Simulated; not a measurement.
```xyz
20
Lattice="4.402 -4.402 0.000 -2.201 -6.604 5.562 -2.201 -6.604 -5.562" Properties=species:S:1:pos:R:3 pbc="T T T" subject="Effective band structure of SrEuAl8 (Eu on 50 % of the Sr sites, one arrangement)" method="DFT, PBE+U, plane-wave PAW, default files, scalar-relativistic" program="unnamed code" settings_of_one_run="cutoff 420 eV, 6×6×6 k-mesh, Fermi-Dirac occupations, smearing width 0.05 eV, collinear spin, photon energies (21.2, 150, 1486.7, 9251.7) eV, gaussian fwhm 0.6 eV, lorentzian fwhm at zero 0.05 eV, sample temperature 300 K, light unpolarised, analyser angle 54.7 deg from the beam (unpolarised) or the polarisation (linear), emission gaussian fwhm 0.2 eV, DOS method Gaussian, spectral half width 0.2 eV, supercell matrix ([-1, 1, 0], [-1, 0, -2], [-2, -1, -2]), paw, starting moments on Eu, summing to 14 μB" cost="2 runs, 4.6 min in all on 8 threads of AMD EPYC 7B13 (Zen 3), shared host (the runs of this entry)" notes="The structure was built from a prototype and need not be the compound’s stable phase. The run is spin-polarised, with a total moment of 14.08 μB a cell (absolute 14.61). The program’s warnings: filled band counts differ across k points, gradients without spin orbit and moment headroom below auto. Band theory can’t give the multiplets or the screened and unscreened peaks that open f shells show in photoemission, so the f part is a rough guide. Spin–orbit coupling is left out, which matters for the heavy atoms here." least_gap_of_the_main_run_on_its_meshes_and_path="under 0.05 eV or none" weight_of_the_stored_levels_near_the_edges_6_ev_each_way_at_most_held_by_levels_of_under_half_a_state="19 %, in 14.7 levels a point" strongest_listed_peak_within_13_ev_of_the_zero_at_1486p7_ev="2.3 eV binding, mostly Eu 4f" strongest_listed_peak_within_13_ev_of_the_zero_at_21p2_ev="2.2 eV binding, mostly Eu 4f" eu_4f_centre_of_the_filled_part="-2.30 eV (7.0 states an atom)"
Eu    0.000  -13.208    0.000
Eu    0.000   -8.805    0.000
Sr   -0.001   -4.404    0.000
Sr    0.001    0.001    0.000
Al    2.195   -6.610    1.287
Al    0.006   -8.799   -4.275
Al   -2.194  -10.999    1.281
Al   -2.208   -6.611    1.281
Al    2.195   -6.610   -1.287
Al    0.006   -8.799    4.275
Al   -2.194  -10.999   -1.281
Al   -2.208   -6.611   -1.281
Al   -2.201   -8.805    2.776
Al    2.203   -8.807    2.781
Al    0.000  -11.006   -2.776
Al   -0.002   -6.602   -2.781
Al    0.000  -11.006    2.776
Al   -0.002   -6.602    2.781
Al   -2.201   -8.805   -2.776
Al    2.203   -8.807   -2.781
```

[Logs are printed without paths, hosts, clocks, repeated set-up lines and the standing remarks that a program may print on its own settings, such as how far it seeks lower states.]

[Hosts, paths, dates, database ids (printed as entryN), source tags and the programs' standing remarks are cut or masked in the printed files.]

[Maps of the electrostatic potential energy from the program leave out the sawtooth potential of an applied field or a dipole correction, so their vacuum need not be flat; work functions include it.]
